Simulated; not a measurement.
# 1T-VSe2 bilayer (AB) in a perpendicular field

Wanted: the out-of-plane response of the 1T-VSe2 bilayer (AB). A positive field points along +c.

Calculated with an electronic-structure code; plane-wave DFT, PBE-D3(BJ), built-in PAW.

Report form: the programs' logs are mostly left out.

### 1. Starting point

The cell holds 6 atoms: 4 Se and 2 V. Its edges and angles: a = 3.330 Å, b = 3.330 Å, c = 51.184 Å, α = 90.0°, β = 90.0°, γ = 120.0°. Regions: layer 1: 1T-VSe2, 3 atoms (2 Se and 1 V); layer 2: 1T-VSe2, 3 atoms (2 Se and 1 V). Vacuum lies along c.

### 2. Relaxing the slab

The starting cell is a guess, so the in-plane lattice and the atoms are relaxed first, with the slab cut off from its images along the normal.

input.yaml

```yaml
crystal:
  lattice:
    - [3.33, 0.0, 0.0]
    - [-1.665, 2.8838645946, 0.0]
    - [0.0, 0.0, 51.183533776]
  atoms:
    - { symbol: Se, position: [0.6666666667, 0.3333333333, 0.4014963111] }
    - { symbol: V, position: [0.0, 0.0, 0.4356065671], spin: 1.0 }
    - { symbol: Se, position: [0.3333333333, 0.6666666667, 0.4697168233] }
    - { symbol: Se, position: [0.0, 0.0, 0.5302831767] }
    - { symbol: V, position: [0.3333333333, 0.6666666667, 0.5643934329], spin: 1.0 }
    - { symbol: Se, position: [0.6666666667, 0.3333333333, 0.5985036889] }
  periodic: [true, true, false]
magnetization:
  spin_polarized: true
kpoints:
  mp_grid: { grid: [12, 12, 1] }
hamiltonian:
  xc: pbe
  dispersion: d3bj
scf:
  occupations: { method: fermi_dirac, width: 0.05 }
  convergence: { dr2_threshold: 1.0e-09 }
relax:
  f_tol: 0.004
  max_steps: 90
  cell: {}
output:
  write_potential: true
  write_density: true
  volumetric_format: npy
```

Command:

```sh
$ dft run input.yaml --threads 4 --pin off --max-ram 12288MiB --backend cpu --events-out ev --progress --plain --runs-dir out
```

Elapsed: 3.1 min, on 4 threads of Intel Xeon Platinum 8375C at 2.90GHz (Ice Lake), shared host; peak memory 1.6 GiB.

Relaxation path:

```
step  energy less that of the first step (eV)  largest force component (eV/Å)  volume (Å³)
   1                                   0.0000                          1.7477       491.53
   2                                  -0.6312                          0.3677       486.41
   3                                  -0.6869                          0.0883       479.59
   4                                  -0.6856                          0.0820       477.29
   5                                  -0.6906                          0.0373       477.30
   6                                  -0.6910                          0.0116       475.71
   7                                  -0.6911                          0.0033       475.51
  8*                                  -0.6904                          0.0034       475.51
```

Relaxation steps marked * repeat the geometry before them on a plane-wave basis chosen anew for their cell, so energy and pressure can jump there. Relaxation step 4 was tried and not accepted.

The run keeps the 12 symmetry operations that it works with, so distortions that break them were not tested.

```
cell as run  before  after  change
      a (Å)   3.330  3.275  -1.6 %
      b (Å)   3.330  3.275  -1.6 %
```

The atoms that moved most (Å, along periodic axes as changes of fractional coordinates times the final cell, across vacuum about the mean position):

```
atom     dx     dy      dz  length
 Se1  0.000  0.000   0.354   0.354
 Se6  0.000  0.000  -0.354   0.354
  V5  0.000  0.000  -0.206   0.206
  V2  0.000  0.000   0.206   0.206
 Se3  0.000  0.000   0.040   0.040
 Se4  0.000  0.000  -0.040   0.040
```

Final coordinates:

```xyz
6
Lattice="3.2753 0.0000 0.0000 -1.6376 2.8365 0.0000 0.0000 0.0000 51.1835" Properties=species:S:1:pos:R:3
Se    1.6376    0.9455   20.9044
V     0.0000    0.0000   22.5015
Se    0.0000    1.8910   24.0820
Se    0.0000    0.0000   27.1016
V     0.0000    1.8910   28.6820
Se    1.6376    0.9455   30.2792
```

Numbers from this step:

```
energy at zero smearing : -27707.5616 eV
total moment            : 0.3557 μB
site moments            : -0.01290, 0.1772, -0.01117, -0.01117, 0.1772, -0.01290 μB
```

Site moment by atom:

```
atom  site moment (μB)
 Se1            -0.013
  V2             0.177
 Se3            -0.011
 Se4            -0.011
  V5             0.177
 Se6            -0.013
```

The lattice constant a goes from 3.330 to 3.275 Å.

### 3. Atoms held, field 0

A sawtooth potential applies the field, turning back in the middle of the vacuum. With the dipole correction the typed value is the field outside the slab. The induced dipole is small, so the SCF threshold is tight.

The cell differs from the one that the last finished run ended in (c 51.184 → 27.375 Å).

input.yaml

```yaml
crystal:
  lattice:
    - [3.2752768122, 0.0, 0.0]
    - [-1.6376384061, 2.8364729238, 0.0]
    - [0.0, 0.0, 27.3748047951]
  atoms:
    - { symbol: Se, position: [0.6666666667, 0.3333333333, 0.3287694677], spin: -0.01 }
    - { symbol: V, position: [0.0, 0.0, 0.3871135875], spin: 0.18 }
    - { symbol: Se, position: [0.3333333333, 0.6666666667, 0.4448471551], spin: -0.01 }
    - { symbol: Se, position: [0.0, 0.0, 0.5551528449], spin: -0.01 }
    - { symbol: V, position: [0.3333333333, 0.6666666667, 0.6128864125], spin: 0.18 }
    - { symbol: Se, position: [0.6666666667, 0.3333333333, 0.6712305323], spin: -0.01 }
magnetization:
  spin_polarized: true
kpoints:
  mp_grid: { grid: [18, 18, 1] }
  band_path:
    path: [[0, 0, 0], [0.5, 0, 0], [0.33333333, 0.33333333, 0], [0, 0, 0]]
    npoints: 16
hamiltonian:
  xc: pbe
  dispersion: d3bj
scf:
  occupations: { method: fermi_dirac, width: 0.05 }
  convergence: { dr2_threshold: 1.0e-10 }
efield:
  axis: 3
  dipole_correction: true
  ramp_position: 0.97
  ramp_width: 0.06
  amplitude: 0
output:
  dos: { projected: true, e_range: [-6, 5] }
  bader: true
  write_potential: true
  write_density: true
  volumetric_format: npy
  elf: true
```

Run time: 1.7 min. Hardware: 4 threads; peak memory 1.4 GiB; 6.6 min of CPU time.

Numbers from this step:

| Quantity | Value |
| --- | --- |
| energy at zero smearing | -27707.5744 eV |
| site moments | -0.02434, 0.4090, -0.02033, 0.02033, -0.4090, 0.02434 μB |
| work function, upper face | 4.970 eV |
| dipole along the normal | 3.35e-6 e·Å |

Running mean over a fixed 2.7 Å (it still follows the layers) of the planar mean; the ramp of the sawtooth is left out. Table of electron's electrostatic potential energy less the Fermi level by z:

```
z (Å)  electron's electrostatic potential energy less the Fermi level (eV)
  3.5                                                                 4.97
  4.0                                                                 4.97
  4.5                                                                 4.97
  5.0                                                                 4.97
  5.5                                                                 4.96
  6.0                                                                 4.92
  6.5                                                                 4.75
  7.0                                                                 3.97
  7.5                                                                 2.33
  8.0                                                                0.472
  8.5                                                                -1.43
  9.0                                                                -3.59
  9.5                                                                -5.75
 10.0                                                                -6.65
 10.5                                                                -6.80
 11.0                                                                -6.76
 11.5                                                                -6.33
 12.0                                                                -4.57
 12.5                                                                -2.37
 13.0                                                               -0.820
 13.5                                                               -0.316
 14.0                                                               -0.365
 14.5                                                                -1.12
 15.0                                                                -2.88
 15.5                                                                -5.12
 16.0                                                                -6.54
 16.5                                                                -6.78
 17.0                                                                -6.78
 17.5                                                                -6.55
 18.0                                                                -5.29
 18.5                                                                -3.01
 19.0                                                               -0.952
 19.5                                                                0.945
 20.0                                                                 2.78
 20.5                                                                 4.27
 21.0                                                                 4.82
 21.5                                                                 4.94
 22.0                                                                 4.96
 22.5                                                                 4.97
 23.0                                                                 4.97
 23.5                                                                 4.97
 24.0                                                                 4.97
```

The density of states has structure finer than the step of the table below, so its rows give means over 0.25 eV, whole bins alone (the curve runs from -6 to 1.99 eV). Peaks (eV: height): total -2.750: 11.3, -2.220: 10.9, -0.240: 9.74, 0.730: 13.4, 0.950: 11.3, 1.140: 28.4, 1.550: 14.1; up = down -2.750: 5.67, -2.220: 5.47, -0.240: 4.87, 0.730: 6.68, 0.950: 5.65, 1.140: 14.2, 1.550: 7.03.

Density of states against energy, zero at the Fermi level; means over each step; values in states/eV a cell:

```
energy (eV)  total  up = down
      -5.75   2.04       1.02
      -5.50   2.25       1.13
      -5.25   3.06       1.53
      -5.00   6.31       3.16
      -4.75   6.58       3.29
      -4.50   3.39       1.70
      -4.25   2.61       1.31
      -4.00   3.21       1.60
      -3.75   4.08       2.04
      -3.50   5.29       2.64
      -3.25   5.38       2.69
      -3.00   4.49       2.25
      -2.75   6.99       3.50
      -2.50   8.03       4.01
      -2.25   8.38       4.19
      -2.00   6.39       3.20
      -1.75   3.69       1.84
      -1.50   3.01       1.51
      -1.25   3.63       1.82
      -1.00   2.76       1.38
      -0.75   2.15       1.08
      -0.50   2.96       1.48
      -0.25   4.69       2.35
       0.00   3.38       1.69
       0.25   3.84       1.92
       0.50   2.51       1.26
       0.75   7.06       3.53
       1.00   9.76       4.88
       1.25   8.22       4.11
       1.50   6.52       3.26
       1.75   1.29      0.645
```

Projected DOS per atom over height of the atomic layer and energy from the Fermi level. Layers: Se V Se Se V Se from below.

Values in states/eV, 22 rows by 6 columns, each cell a mean:
```
0.12 0.46 0.08 0.08 0.46 0.12
0.29 2.09 0.27 0.27 2.09 0.29
0.79 4.03 0.71 0.71 4.03 0.79
0.35 2.23 0.34 0.34 2.23 0.35
0.15 1.09 0.17 0.17 1.09 0.15
0.20 1.41 0.21 0.21 1.41 0.20
0.24 1.46 0.23 0.23 1.46 0.24
0.27 0.58 0.25 0.25 0.58 0.27
0.52 0.55 0.47 0.47 0.55 0.52
0.59 0.43 0.57 0.57 0.43 0.59
0.83 0.54 0.80 0.80 0.54 0.83
1.35 1.38 1.31 1.31 1.38 1.35
1.28 1.29 1.47 1.47 1.29 1.28
0.86 0.78 0.79 0.79 0.78 0.86
1.08 0.73 0.70 0.70 0.73 1.08
0.77 0.63 0.91 0.91 0.63 0.77
0.68 0.37 0.48 0.48 0.37 0.68
0.70 0.35 0.52 0.52 0.35 0.70
1.28 0.51 1.21 1.21 0.51 1.28
0.83 0.40 1.20 1.20 0.40 0.83
0.34 0.26 0.57 0.57 0.26 0.34
0.27 0.20 0.41 0.41 0.20 0.27
```
Columns: height of the atomic layer (Å) from 9 to 18.4 (not evenly spaced); rows upwards: energy from the Fermi level (eV) from -5.96 to 1.96.

Projected DOS per atom, spin up over height of the atomic layer and energy from the Fermi level. Layers: Se V Se Se V Se from below.

Ten even steps from '_' (0.02 states/eV) to '@' (2.02 states/eV), each cell a mean:
```
__..________
______..@@..
::@@....@@..
..%%..__::__
__::____--__
__::____==__
__==____::__
__..________
........__..
........__..
......::..::
----::------
--------::--
::::......::
::........::
....::::....
..__....__..
..__....__..
--..::::..--
::__::::__..
____....____
____________
```
Columns: height of the atomic layer (Å) from 9 to 18.4 (not evenly spaced); rows upwards: energy from the Fermi level (eV) from -5.96 to 1.96.

Projected DOS per atom, spin down over height of the atomic layer and energy from the Fermi level. Layers: Se V Se Se V Se from below.

Ten even steps from '_' (0.02 states/eV) to '@' (2.02 states/eV), each cell a mean:
```
________..__
..@@..______
..@@....@@::
__::__..%%..
__--____::__
__==____::__
__::____==__
________..__
..__........
..__........
::..::......
------::----
--::--------
::......::::
::........::
....::::....
..__....__..
..__....__..
--..::::..--
..__::::__::
____....____
____________
```
Columns: height of the atomic layer (Å) from 9 to 18.4 (not evenly spaced); rows upwards: energy from the Fermi level (eV) from -5.96 to 1.96.

Deep bands are left out, so band numbers here count from the lowest band kept and differ from the log's. The electronic bands at the labelled points (eV, zero at the Fermi level; # counts the bands kept):

```
  point  up #11  up #12  up #13  up #14  down #11  down #12  down #13  down #14
      Γ   -0.22    0.19    0.19    0.42     -0.22      0.19      0.19      0.42
halfway   -0.99   -0.79   -0.60   -0.18     -0.99     -0.79     -0.60     -0.18
      M   -1.02   -0.96   -0.79   -0.63     -1.02     -0.96     -0.79     -0.63
halfway   -2.55   -2.30    0.00    0.35     -2.55     -2.30      0.00      0.35
      K   -2.72   -2.66    0.63    0.68     -2.72     -2.66      0.63      0.68
halfway   -1.46   -1.40   -0.13    0.29     -1.46     -1.40     -0.13      0.29
      Γ   -0.22    0.19    0.19    0.42     -0.22      0.19      0.19      0.42
```

Site moment by atom:

```
atom  site moment (μB)
 Se1            -0.024
  V2             0.409
 Se3            -0.020
 Se4             0.020
  V5            -0.409
 Se6             0.024
```

Spin density in the ca plane at fractional y = 0.000, with atoms of V and Se within 0.2 Å of it.

Values in e/Å³, 5 rows by 16 columns, each cell a mean:
```
 0.00  0.00  0.00  0.00  0.00  0.00  0.00  0.01  0.15  0.10  0.01  0.00  0.00  0.00  0.00  0.00
 0.00  0.00  0.00  0.00  0.00  0.00  0.00  0.00  0.01  0.01  0.00  0.00  0.00  0.00 -0.01 -0.01
 0.00  0.00  0.00  0.00  0.00  0.00  0.00 -0.01  0.00  0.00 -0.01  0.00  0.00  0.00 -0.02 -0.01
 0.00  0.00  0.00  0.00  0.00  0.00  0.00  0.00  0.03  0.02  0.00  0.00  0.00  0.01  0.00 -0.01
 0.00  0.00  0.00  0.00  0.00  0.00  0.00  0.01  0.23  0.16  0.01  0.00  0.00  0.00  0.00  0.00
```
Columns run along c (16.0 Å, from fractional 0.07 to 0.65 of the cell), rows up along a (3.3 Å). Atoms in or near the plane, at fractional coordinates: V at (0.39, 0.00), Se at (0.56, 0.00).

ELF in the ca plane at fractional y = 0.000, with atoms of V and Se within 0.2 Å of it. It is the smooth field of the valence electrons, not physical close to the nuclei.

Values, 5 rows by 16 columns, each cell a mean:
```
0.00 0.00 0.00 0.00 0.00 0.02 0.13 0.26 0.51 0.42 0.27 0.09 0.73 0.57 0.62 0.19
0.00 0.00 0.00 0.00 0.01 0.14 0.54 0.64 0.26 0.34 0.65 0.32 0.34 0.63 0.34 0.23
0.00 0.00 0.00 0.00 0.01 0.25 0.69 0.71 0.40 0.49 0.72 0.47 0.09 0.30 0.16 0.24
0.00 0.00 0.00 0.00 0.00 0.09 0.41 0.55 0.27 0.30 0.56 0.23 0.49 0.72 0.46 0.22
0.00 0.00 0.00 0.00 0.00 0.01 0.08 0.18 0.58 0.47 0.18 0.08 0.77 0.43 0.63 0.18
```
Columns run along c (16.0 Å, from fractional 0.07 to 0.65 of the cell), rows up along a (3.3 Å). Atoms in or near the plane, at fractional coordinates: V at (0.39, 0.00), Se at (0.56, 0.00).

Valence density in the ca plane at fractional y = 0.000, with atoms of V and Se within 0.2 Å of it. It is the smooth field of the valence electrons, not physical close to the nuclei.

Values in e/Å³, 5 rows by 16 columns, each cell a mean:
```
 0  0  0  0  0  0  0  0  4  3  0  0  1  9  1  0
 0  0  0  0  0  0  0  0  0  0  0  0  0  0  0  0
 0  0  0  0  0  0  0  1  0  0  1  0  0  0  0  0
 0  0  0  0  0  0  0  0  1  1  0  0  0  1  0  0
 0  0  0  0  0  0  0  0  6  4  0  0  1 16  1  0
```
Columns run along c (16.0 Å, from fractional 0.07 to 0.65 of the cell), rows up along a (3.3 Å). Atoms in or near the plane, at fractional coordinates: V at (0.39, 0.00), Se at (0.56, 0.00).

The work function of the upper face is 4.97 eV.

### 4. Atoms held, field 0.1 V/Å

input.yaml: that of step 3 with these lines changed.

```diff
@@ -30,6 +30,4 @@
   ramp_width: 0.06
-  amplitude: 0
+  amplitude: 0.1
 output:
-  dos: { projected: true, e_range: [-6, 5] }
-  bader: true
   write_potential: true
@@ -37,2 +35 @@
   volumetric_format: npy
-  elf: true
```

The job ended after 84 s (4 threads; peak memory 1.4 GiB; 5.4 min of CPU time).

The dipole is 0.0599 e·Å.

### 5. Atoms held, field -0.1 V/Å

input.yaml: that of step 4 with these lines changed.

```diff
@@ -30,3 +30,3 @@
   ramp_width: 0.06
-  amplitude: 0.1
+  amplitude: -0.1
 output:
```

Run time: 84 s. Hardware: 4 threads; peak memory 1.4 GiB.

The dipole is -0.0598 e·Å.

### 6. Single point, field 0.5 V/Å

input.yaml: that of step 5 with these lines changed.

```diff
@@ -30,3 +30,3 @@
   ramp_width: 0.06
-  amplitude: -0.1
+  amplitude: 0.5
 output:
```

It took 62 s on 4 threads; peak memory 1.4 GiB.

The dipole is 0.299 e·Å.

### 7. Atoms held, field -0.3 V/Å

input.yaml: that of step 6 with these lines changed.

```diff
@@ -30,4 +30,6 @@
   ramp_width: 0.06
-  amplitude: 0.5
+  amplitude: -0.3
 output:
+  dos: { projected: true, e_range: [-6, 5] }
+  bader: true
   write_potential: true
@@ -35 +37,2 @@
   volumetric_format: npy
+  elf: true
```

Run time: 85 s. Hardware: 4 threads; peak memory 1.4 GiB.

The dipole is -0.180 e·Å.

[end of part 1 of 2]

[Logs are printed without paths, hosts, clocks, repeated set-up lines and the standing remarks that a program may print on its own settings, such as how far it seeks lower states.]

[Hosts, paths, dates, database ids (printed as entryN), source tags and the programs' standing remarks are cut or masked in the printed files.]

[Maps of the electrostatic potential energy from the program leave out the sawtooth potential of an applied field or a dipole correction, so their vacuum need not be flat; planar profiles and work functions include it.]
